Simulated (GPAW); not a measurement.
## Screening of a field by 2H-WSTe monolayer

Aim: the dipole that a field along the normal induces in 2H-WSTe monolayer.

Calculated with GPAW 26.7.0; GPAW, PAW setups; layer in a repeated cell with vacuum, relaxation of atoms and in-plane cell, in the first sound run; inputs show where later runs differ.

## Step 1: Starting point

The cell holds 3 atoms: 1 Te, 1 W and 1 S. Cell: a = 3.365 Å, b = 3.365 Å, c = 19.714 Å, α = 90.0°, β = 90.0°, γ = 120.0°. Vacuum lies along c.

## Step 2: Relaxation

Forces are removed first; all later runs use this geometry.

File run.py:

```python
import json
import numpy as np
from ase import Atoms
from ase.filters import FrechetCellFilter
from ase.optimize import BFGS
from gpaw import GPAW, PW

slab = Atoms(
    ['Te', 'W', 'S'],
    positions=[
        [-0.00000, 1.94278, 8.00000],
        [0.00000, 0.00000, 10.09613],
        [-0.00000, 1.94278, 11.71365]],
    cell=[[3.365, 0.0, 0.0], [-1.6825, 2.91418, 0.0], [0.0, 0.0, 19.7137]],
    pbc=[True, True, True])

slab.calc = GPAW(mode=PW(600), xc='PBE', kpts={'size': (9, 9, 1), 'gamma': True},
                 occupations={'name': 'fermi-dirac', 'width': 0.05}, nbands='160%',
                 convergence={'density': 1e-05}, maxiter=200,
                 symmetry={'tolerance': 1e-3}, txt='slab.txt')
result = {}
# The in-plane cell is free; stress needs a cell that repeats along all three vectors
path = []
opt = BFGS(FrechetCellFilter(slab, mask=[1, 1, 0, 0, 0, 1]), maxstep=0.2)
opt.attach(lambda: path.append((slab.get_potential_energy(), slab.positions.tolist(), slab.get_forces().tolist())))
result['relaxed'] = bool(opt.run(fmax=0.02, steps=45))
result['path'] = path
result['cell'] = slab.cell.tolist()
print('in-plane lattice', slab.cell.cellpar().round(4)[[0, 1, 5]])
energy = slab.get_potential_energy()
fermi = slab.calc.get_fermi_level()
v = slab.calc.get_electrostatic_potential().mean((0, 1)) - fermi
n = slab.calc.get_pseudo_density().mean((0, 1))
L = slab.cell[2, 2]
z = np.arange(len(v)) * L / len(v)
low, high = slab.positions[:, 2].min(), slab.positions[:, 2].max()
below, above = np.interp([low - 5.8, high + 5.8], z, v)
slopes = [np.interp(x, z, np.gradient(v, z)) for x in (low - 5.8, high + 5.8)]
eps = np.array([[slab.calc.get_eigenvalues(k, s) for k in range(len(slab.calc.get_ibz_k_points()))]
                for s in range(slab.calc.get_number_of_spins())]) - fermi
top, bottom = eps[eps < 0].max(), eps[eps > 0].min()
dipole = slab.get_dipole_moment()[2]
print(f'energy {energy:.4f} eV, Fermi level {fermi:.4f} eV, dipole {dipole:.5f} e A')
print(f'potential 5.8 A off the faces, from the Fermi level: lower {below:.4f} eV, upper {above:.4f} eV')
print(f'slope of the potential there: lower {slopes[0]:.5f}, upper {slopes[1]:.5f} eV/A')
print(f'nearest levels on the mesh: {top:.4f} and {bottom:.4f} eV')
print('magnetic moment', round(slab.get_magnetic_moment(), 3))
result.update(energy=energy, fermi=fermi, dipole=dipole, below=below, above=above, slopes=slopes, edges=[top, bottom],
              z=z.tolist(), v=v.tolist(), n=n.tolist(), positions=slab.positions.tolist(),
              forces=slab.get_forces(apply_constraint=False).tolist(), moments=slab.get_magnetic_moments().tolist())
json.dump(result, open('result.json', 'w'))
```

On the command line:

```sh
$ OMP_NUM_THREADS=1 OPENBLAS_NUM_THREADS=1 python run.py
```

Output:

```text
Step          Energy          fmax
BFGS:    0      -19.674556        2.097606
BFGS:    1      -19.804838        1.769778
BFGS:    2      -19.997771        0.697119
BFGS:    3      -20.016313        0.307733
BFGS:    4      -20.021045        0.274533
BFGS:    5      -20.035456        0.191414
BFGS:    6      -20.036249        0.111036
BFGS:    7      -20.036538        0.006126
in-plane lattice [  3.3621   3.3622 120.    ]
energy -20.0365 eV, Fermi level 0.0781 eV, dipole -0.10691 e A
potential 5.8 A off the faces, from the Fermi level: lower 4.1541 eV, upper 4.6263 eV
slope of the potential there: lower -0.09994, upper -0.10005 eV/A
nearest levels on the mesh: -0.6157 and 0.6419 eV
magnetic moment 0.0
```

Elapsed: 1.7 min, on 1 thread of AMD EPYC 9R14 (Zen 4), shared host; peak memory 0.36 GiB.

This step gave:

```
dipole along the normal                    : -0.1069 e·Å
levels nearest the Fermi level on the mesh : -0.6157, 0.6419 eV from the Fermi level
```

Table of electrostatic potential energy of an electron (without an applied field's), less the Fermi level, planar mean by z:

z (Å), electrostatic potential energy of an electron (without an applied field's), less the Fermi level, planar mean (eV) and a bar from the least value:
```
        0        4.4 #############################
        1        4.3 #############################
        2        4.2 #############################
        3        4.1 #############################
        4        4.0 #############################
        5        3.9 #############################
        6        3.6 #############################
        7        1.0 ##########################
        8      -22.1 
        9       -5.7 ##################
       10      -21.0 #
       11       -7.4 ################
       12       -5.6 ##################
       13        4.5 ##############################
       14        4.9 ##############################
       15        4.9 ##############################
       16        4.8 ##############################
       17        4.7 ##############################
       18        4.6 ##############################
       19        4.5 #############################
```

Pseudo valence density, planar mean against z:

z (Å), pseudo valence density, planar mean (e/Å³) and a bar:
```
      4.5       0.00 
      5.0       0.00 
      5.5       0.00 
      6.0       0.01 
      6.5       0.03 #
      7.0       0.11 ###
      7.5       0.30 #######
      8.0       0.18 ####
      8.5       0.31 #######
      9.0       0.38 #########
      9.5       0.52 ############
     10.0       1.30 ##############################
     10.5       0.77 ##################
     11.0       0.49 ###########
     11.5       0.40 #########
     12.0       0.35 ########
     12.5       0.13 ###
     13.0       0.03 #
     13.5       0.01 
     14.0       0.00 
     14.5       0.00 
     15.0       0.00
```

The relaxation lowered the energy of the cell by 0.362 eV (energies extrapolated to zero smearing; the optimiser's log prints free energies). The largest force left on a free atom is 0.0061 eV/Å.

## Step 3: The slab's potential

With the geometry fixed, the planar mean of the potential gives the vacuum level on each side.

This step: GPAW, PAW setups; slab in vacuum (GPAW 26.7.0).

The cell differs from the one that the last finished run ended in (c 19.714 → 19.391 Å).

Changes to run.py since step 2:

```diff
@@ -3,4 +3,2 @@
 from ase import Atoms
-from ase.filters import FrechetCellFilter
-from ase.optimize import BFGS
 from gpaw import GPAW, PW
@@ -10,21 +8,14 @@
     positions=[
-        [-0.00000, 1.94278, 8.00000],
-        [0.00000, 0.00000, 10.09613],
-        [-0.00000, 1.94278, 11.71365]],
-    cell=[[3.365, 0.0, 0.0], [-1.6825, 2.91418, 0.0], [0.0, 0.0, 19.7137]],
-    pbc=[True, True, True])
+        [0.00000, 1.94113, 8.00000],
+        [0.00000, 0.00000, 9.90808],
+        [0.00000, 1.94113, 11.39144]],
+    cell=[[3.36215, 0.0, 0.0], [-1.68107, 2.91171, 0.0], [0.0, 0.0, 19.3914]],
+    pbc=[True, True, False])
 
-slab.calc = GPAW(mode=PW(600), xc='PBE', kpts={'size': (9, 9, 1), 'gamma': True},
+slab.calc = GPAW(mode=PW(400), xc='PBE', kpts={'size': (9, 9, 1), 'gamma': True},
                  occupations={'name': 'fermi-dirac', 'width': 0.05}, nbands='160%',
                  convergence={'density': 1e-05}, maxiter=200,
+                 poissonsolver={'dipolelayer': 'xy'},
                  symmetry={'tolerance': 1e-3}, txt='slab.txt')
 result = {}
-# The in-plane cell is free; stress needs a cell that repeats along all three vectors
-path = []
-opt = BFGS(FrechetCellFilter(slab, mask=[1, 1, 0, 0, 0, 1]), maxstep=0.2)
-opt.attach(lambda: path.append((slab.get_potential_energy(), slab.positions.tolist(), slab.get_forces().tolist())))
-result['relaxed'] = bool(opt.run(fmax=0.02, steps=45))
-result['path'] = path
-result['cell'] = slab.cell.tolist()
-print('in-plane lattice', slab.cell.cellpar().round(4)[[0, 1, 5]])
 energy = slab.get_potential_energy()
```

Output:

```text
energy -19.9978 eV, Fermi level 0.1436 eV, dipole -0.07619 e A
potential 5.8 A off the faces, from the Fermi level: lower 3.7035 eV, upper 5.1071 eV
slope of the potential there: lower 0.00002, upper -0.00004 eV/A
nearest levels on the mesh: -0.6081 and 0.6374 eV
magnetic moment 0.0
```

The job ended after 9.7 s (1 thread; peak memory 0.19 GiB).

This step gave:

* dipole along the normal: -0.07619 e·Å
* levels nearest the Fermi level on the mesh: -0.6081, 0.6374 eV from the Fermi level
* upper work function: 5.107 eV
* lower work function: 3.704 eV
* upper ionisation energy: 5.715 eV

Table of electrostatic potential energy of an electron (without an applied field's), less the Fermi level, planar mean by z:

| z (Å) | electrostatic potential energy of an electron (without an applied field's), less the Fermi level, planar mean (eV) |
| --- | --- |
| 0 | 4.41 |
| 1 | 3.70 |
| 2 | 3.70 |
| 3 | 3.70 |
| 4 | 3.70 |
| 5 | 3.69 |
| 6 | 3.44 |
| 7 | -0.614 |
| 8 | -24.1 |
| 9 | -5.29 |
| 10 | -20.9 |
| 11 | -9.80 |
| 12 | -1.54 |
| 13 | 4.81 |
| 14 | 5.09 |
| 15 | 5.11 |
| 16 | 5.11 |
| 17 | 5.11 |
| 18 | 5.11 |
| 19 | 5.06 |

Pseudo valence density, planar mean against z:

z (Å), pseudo valence density, planar mean (e/Å³) and a bar from the least value:
```
     0.00       0.00 
     0.43       0.00 
     1.08       0.00 
     1.51       0.00 
     2.15       0.00 
     2.59       0.00 
     3.02       0.00 
     3.66       0.00 
     4.09       0.00 
     4.74       0.00 
     5.17       0.00 
     5.60       0.00 
     6.25       0.02 #
     6.68       0.08 ##
     7.33       0.30 #######
     7.76       0.22 #####
     8.19       0.20 #####
     8.83       0.38 ########
     9.26       0.46 ##########
     9.91       1.36 ##############################
    10.34       0.74 ################
    10.99       0.49 ###########
    11.42       0.36 ########
    11.85       0.34 ########
    12.50       0.08 ##
    12.93       0.02 
    13.57       0.00 
    14.00       0.00 
    14.44       0.00 
    15.08       0.00 
    15.51       0.00 
    16.16       0.00 
    16.59       0.00 
    17.02       0.00 
    17.67       0.00 
    18.10       0.00 
    18.75       0.00 
    19.18       0.00
```

The layer is gapped, so the Fermi level lies somewhere inside the gap, set by smearing and numerics, and these work functions are no property of the material; the band edges below the vacuum level are. The potential is flat to 3.6e-5 eV/Å where it is read, so the vacuum is wide enough.

## Step 4: Field on

A uniform field along the normal polarises the slab; the atoms stay fixed, so this is the electronic response alone.

Changes to run.py since step 3:

```diff
@@ -4,2 +4,3 @@
 from gpaw import GPAW, PW
+from gpaw.external import ConstantElectricField
 
@@ -18,2 +19,3 @@
                  poissonsolver={'dipolelayer': 'xy'},
+                 external=ConstantElectricField(-0.2, [0, 0, 1]),
                  symmetry={'tolerance': 1e-3}, txt='slab.txt')
```

Output:

```text
energy -20.0191 eV, Fermi level 0.1598 eV, dipole -0.13755 e A
potential 5.8 A off the faces, from the Fermi level: lower 3.1068 eV, upper 5.6492 eV
slope of the potential there: lower 0.00003, upper -0.00003 eV/A
nearest levels on the mesh: -0.6233 and 0.6468 eV
magnetic moment 0.0
```

It took 28 s on 1 thread; peak memory 0.26 GiB.

This step gave:

```
dipole along the normal                                         : -0.1375 e·Å
levels nearest the Fermi level on the mesh                      : -0.6233, 0.6468 eV from the Fermi level
potential below the slab, the applied field's own ramp left out : 3.107 eV from the Fermi level
potential above the slab, the applied field's own ramp left out : 5.649 eV from the Fermi level
```

The electrostatic potential energy of an electron (without an applied field's), less the Fermi level, planar mean by z:

| z (Å) | electrostatic potential energy of an electron (without an applied field's), less the Fermi level, planar mean (eV) |
| --- | --- |
| 0 | 4.38 |
| 1 | 3.11 |
| 2 | 3.11 |
| 3 | 3.11 |
| 4 | 3.11 |
| 5 | 3.09 |
| 6 | 2.87 |
| 7 | -1.11 |
| 8 | -24.4 |
| 9 | -5.41 |
| 10 | -20.8 |
| 11 | -9.54 |
| 12 | -1.10 |
| 13 | 5.33 |
| 14 | 5.63 |
| 15 | 5.65 |
| 16 | 5.65 |
| 17 | 5.65 |
| 18 | 5.65 |
| 19 | 5.57 |

The dipole is now -0.138 e Å, against -0.076 in the run without a field.

## Step 5: In a field

Changes to run.py since step 4:

```diff
@@ -19,3 +19,3 @@
                  poissonsolver={'dipolelayer': 'xy'},
-                 external=ConstantElectricField(-0.2, [0, 0, 1]),
+                 external=ConstantElectricField(-0.1, [0, 0, 1]),
                  symmetry={'tolerance': 1e-3}, txt='slab.txt')
```

Output:

```text
energy -20.0069 eV, Fermi level 0.1523 eV, dipole -0.10675 e A
potential 5.8 A off the faces, from the Fermi level: lower 3.4043 eV, upper 5.3774 eV
slope of the potential there: lower 0.00003, upper -0.00003 eV/A
nearest levels on the mesh: -0.6158 and 0.6420 eV
magnetic moment 0.0
```

It took 28 s on 1 thread; peak memory 0.26 GiB.

Numbers from this step:

- dipole along the normal: -0.1067 e·Å
- levels nearest the Fermi level on the mesh: -0.6158, 0.6420 eV from the Fermi level
- potential below the slab, the applied field's own ramp left out: 3.404 eV from the Fermi level
- potential above the slab, the applied field's own ramp left out: 5.377 eV from the Fermi level

Table of electrostatic potential energy of an electron (without an applied field's), less the Fermi level, planar mean by z:

| z (Å) | electrostatic potential energy of an electron (without an applied field's), less the Fermi level, planar mean (eV) |
| --- | --- |
| 0 | 4.39 |
| 1 | 3.40 |
| 2 | 3.40 |
| 3 | 3.40 |
| 4 | 3.40 |
| 5 | 3.39 |
| 6 | 3.15 |
| 7 | -0.860 |
| 8 | -24.3 |
| 9 | -5.35 |
| 10 | -20.8 |
| 11 | -9.67 |
| 12 | -1.32 |
| 13 | 5.07 |
| 14 | 5.36 |
| 15 | 5.38 |
| 16 | 5.38 |
| 17 | 5.38 |
| 18 | 5.38 |
| 19 | 5.32 |

The dipole is now -0.107 e Å, against -0.076 in the run without a field.

## Step 6: In a field

Changes to run.py since step 5:

```diff
@@ -19,3 +19,3 @@
                  poissonsolver={'dipolelayer': 'xy'},
-                 external=ConstantElectricField(-0.1, [0, 0, 1]),
+                 external=ConstantElectricField(-0.05, [0, 0, 1]),
                  symmetry={'tolerance': 1e-3}, txt='slab.txt')
```

Output:

```text
energy -20.0020 eV, Fermi level 0.1481 eV, dipole -0.09134 e A
potential 5.8 A off the faces, from the Fermi level: lower 3.5537 eV, upper 5.2421 eV
slope of the potential there: lower 0.00003, upper -0.00004 eV/A
nearest levels on the mesh: -0.6119 and 0.6397 eV
magnetic moment 0.0
```

Elapsed: 28 s, on 1 thread; peak memory 0.26 GiB.

## Step 7: Field on

Changes to run.py since step 6:

```diff
@@ -19,3 +19,3 @@
                  poissonsolver={'dipolelayer': 'xy'},
-                 external=ConstantElectricField(-0.05, [0, 0, 1]),
+                 external=ConstantElectricField(0.05, [0, 0, 1]),
                  symmetry={'tolerance': 1e-3}, txt='slab.txt')
```

Output:

```text
energy -19.9944 eV, Fermi level 0.1389 eV, dipole -0.06052 e A
potential 5.8 A off the faces, from the Fermi level: lower 3.8538 eV, upper 4.9725 eV
slope of the potential there: lower 0.00002, upper -0.00004 eV/A
nearest levels on the mesh: -0.6043 and 0.6351 eV
magnetic moment 0.0
```

Wall time 28 s (1 thread); peak memory 0.26 GiB.

Electrostatic potential energy of an electron (without an applied field's), less the Fermi level, planar mean against z:

z (Å), electrostatic potential energy of an electron (without an applied field's), less the Fermi level, planar mean (eV) and a bar from the least value:
```
      0.0        4.4 #############################
      0.5        3.9 #############################
      1.0        3.9 #############################
      1.5        3.9 #############################
      2.0        3.9 #############################
      2.5        3.9 #############################
      3.0        3.9 #############################
      3.5        3.9 #############################
      4.0        3.9 #############################
      4.5        3.8 #############################
      5.0        3.8 #############################
      5.5        3.8 #############################
      6.0        3.6 #############################
      6.5        2.8 ############################
      7.0       -0.5 ########################
      7.5      -11.4 #############
      8.0      -24.0 
      8.5      -12.1 ############
      9.0       -5.3 ###################
      9.5      -14.0 ##########
     10.0      -20.9 ###
     10.5       -9.9 ###############
     11.0       -9.9 ###############
     11.5      -15.7 #########
     12.0       -1.6 #######################
     12.5        3.6 #############################
     13.0        4.7 ##############################
     13.5        4.9 ##############################
     14.0        5.0 ##############################
     14.5        5.0 ##############################
     15.0        5.0 ##############################
     15.5        5.0 ##############################
     16.0        5.0 ##############################
     16.5        5.0 ##############################
     17.0        5.0 ##############################
     17.5        5.0 ##############################
     18.0        5.0 ##############################
     18.5        5.0 ##############################
     19.0        4.9 ##############################
```

## Step 8: In a field

Changes to run.py since step 7:

```diff
@@ -19,3 +19,3 @@
                  poissonsolver={'dipolelayer': 'xy'},
-                 external=ConstantElectricField(0.05, [0, 0, 1]),
+                 external=ConstantElectricField(0.1, [0, 0, 1]),
                  symmetry={'tolerance': 1e-3}, txt='slab.txt')
```

Output:

```text
energy -19.9917 eV, Fermi level 0.1339 eV, dipole -0.04510 e A
potential 5.8 A off the faces, from the Fermi level: lower 4.0045 eV, upper 4.8382 eV
slope of the potential there: lower 0.00002, upper -0.00004 eV/A
nearest levels on the mesh: -0.6004 and 0.6329 eV
magnetic moment 0.0
```

Elapsed: 28 s, on 1 thread; peak memory 0.25 GiB.

The dipole is now -0.0451 e Å, against -0.076 in the run without a field.

## Step 9: Field on

Changes to run.py since step 8:

```diff
@@ -19,3 +19,3 @@
                  poissonsolver={'dipolelayer': 'xy'},
-                 external=ConstantElectricField(0.1, [0, 0, 1]),
+                 external=ConstantElectricField(0.2, [0, 0, 1]),
                  symmetry={'tolerance': 1e-3}, txt='slab.txt')
```

Output:

```text
energy -19.9888 eV, Fermi level 0.1232 eV, dipole -0.01423 e A
potential 5.8 A off the faces, from the Fermi level: lower 4.3074 eV, upper 4.5705 eV
slope of the potential there: lower 0.00001, upper -0.00004 eV/A
nearest levels on the mesh: -0.5927 and 0.6286 eV
magnetic moment 0.0
```

The job ended after 29 s (1 thread; peak memory 0.26 GiB).

Electrostatic potential energy of an electron (without an applied field's), less the Fermi level, planar mean against z:

| z (Å) | electrostatic potential energy of an electron (without an applied field's), less the Fermi level, planar mean (eV) |
| --- | --- |
| 0.0 | 4.44 |
| 0.5 | 4.31 |
| 1.0 | 4.31 |
| 1.5 | 4.31 |
| 2.0 | 4.31 |
| 2.5 | 4.31 |
| 3.0 | 4.31 |
| 3.5 | 4.31 |
| 4.0 | 4.31 |
| 4.5 | 4.30 |
| 5.0 | 4.29 |
| 5.5 | 4.24 |
| 6.0 | 4.03 |
| 6.5 | 3.18 |
| 7.0 | -0.120 |
| 7.5 | -11.1 |
| 8.0 | -23.8 |
| 8.5 | -11.9 |
| 9.0 | -5.17 |
| 9.5 | -13.9 |
| 10.0 | -20.9 |
| 10.5 | -10.0 |
| 11.0 | -10.1 |
| 11.5 | -16.0 |
| 12.0 | -1.97 |
| 12.5 | 3.21 |
| 13.0 | 4.29 |
| 13.5 | 4.51 |
| 14.0 | 4.56 |
| 14.5 | 4.57 |
| 15.0 | 4.57 |
| 15.5 | 4.57 |
| 16.0 | 4.57 |
| 16.5 | 4.57 |
| 17.0 | 4.57 |
| 17.5 | 4.57 |
| 18.0 | 4.57 |
| 18.5 | 4.57 |
| 19.0 | 4.56 |

The dipole is now -0.0142 e Å, against -0.076 in the run without a field.

(Continued in part 2 of 2.)

[Logs are printed without paths, hosts, clocks, repeated set-up lines and the standing remarks that a program may print on its own settings, such as how far it seeks lower states.]

[Hosts, paths, dates, database ids (printed as entryN), source tags and the programs' standing remarks are cut or masked in the printed files.]
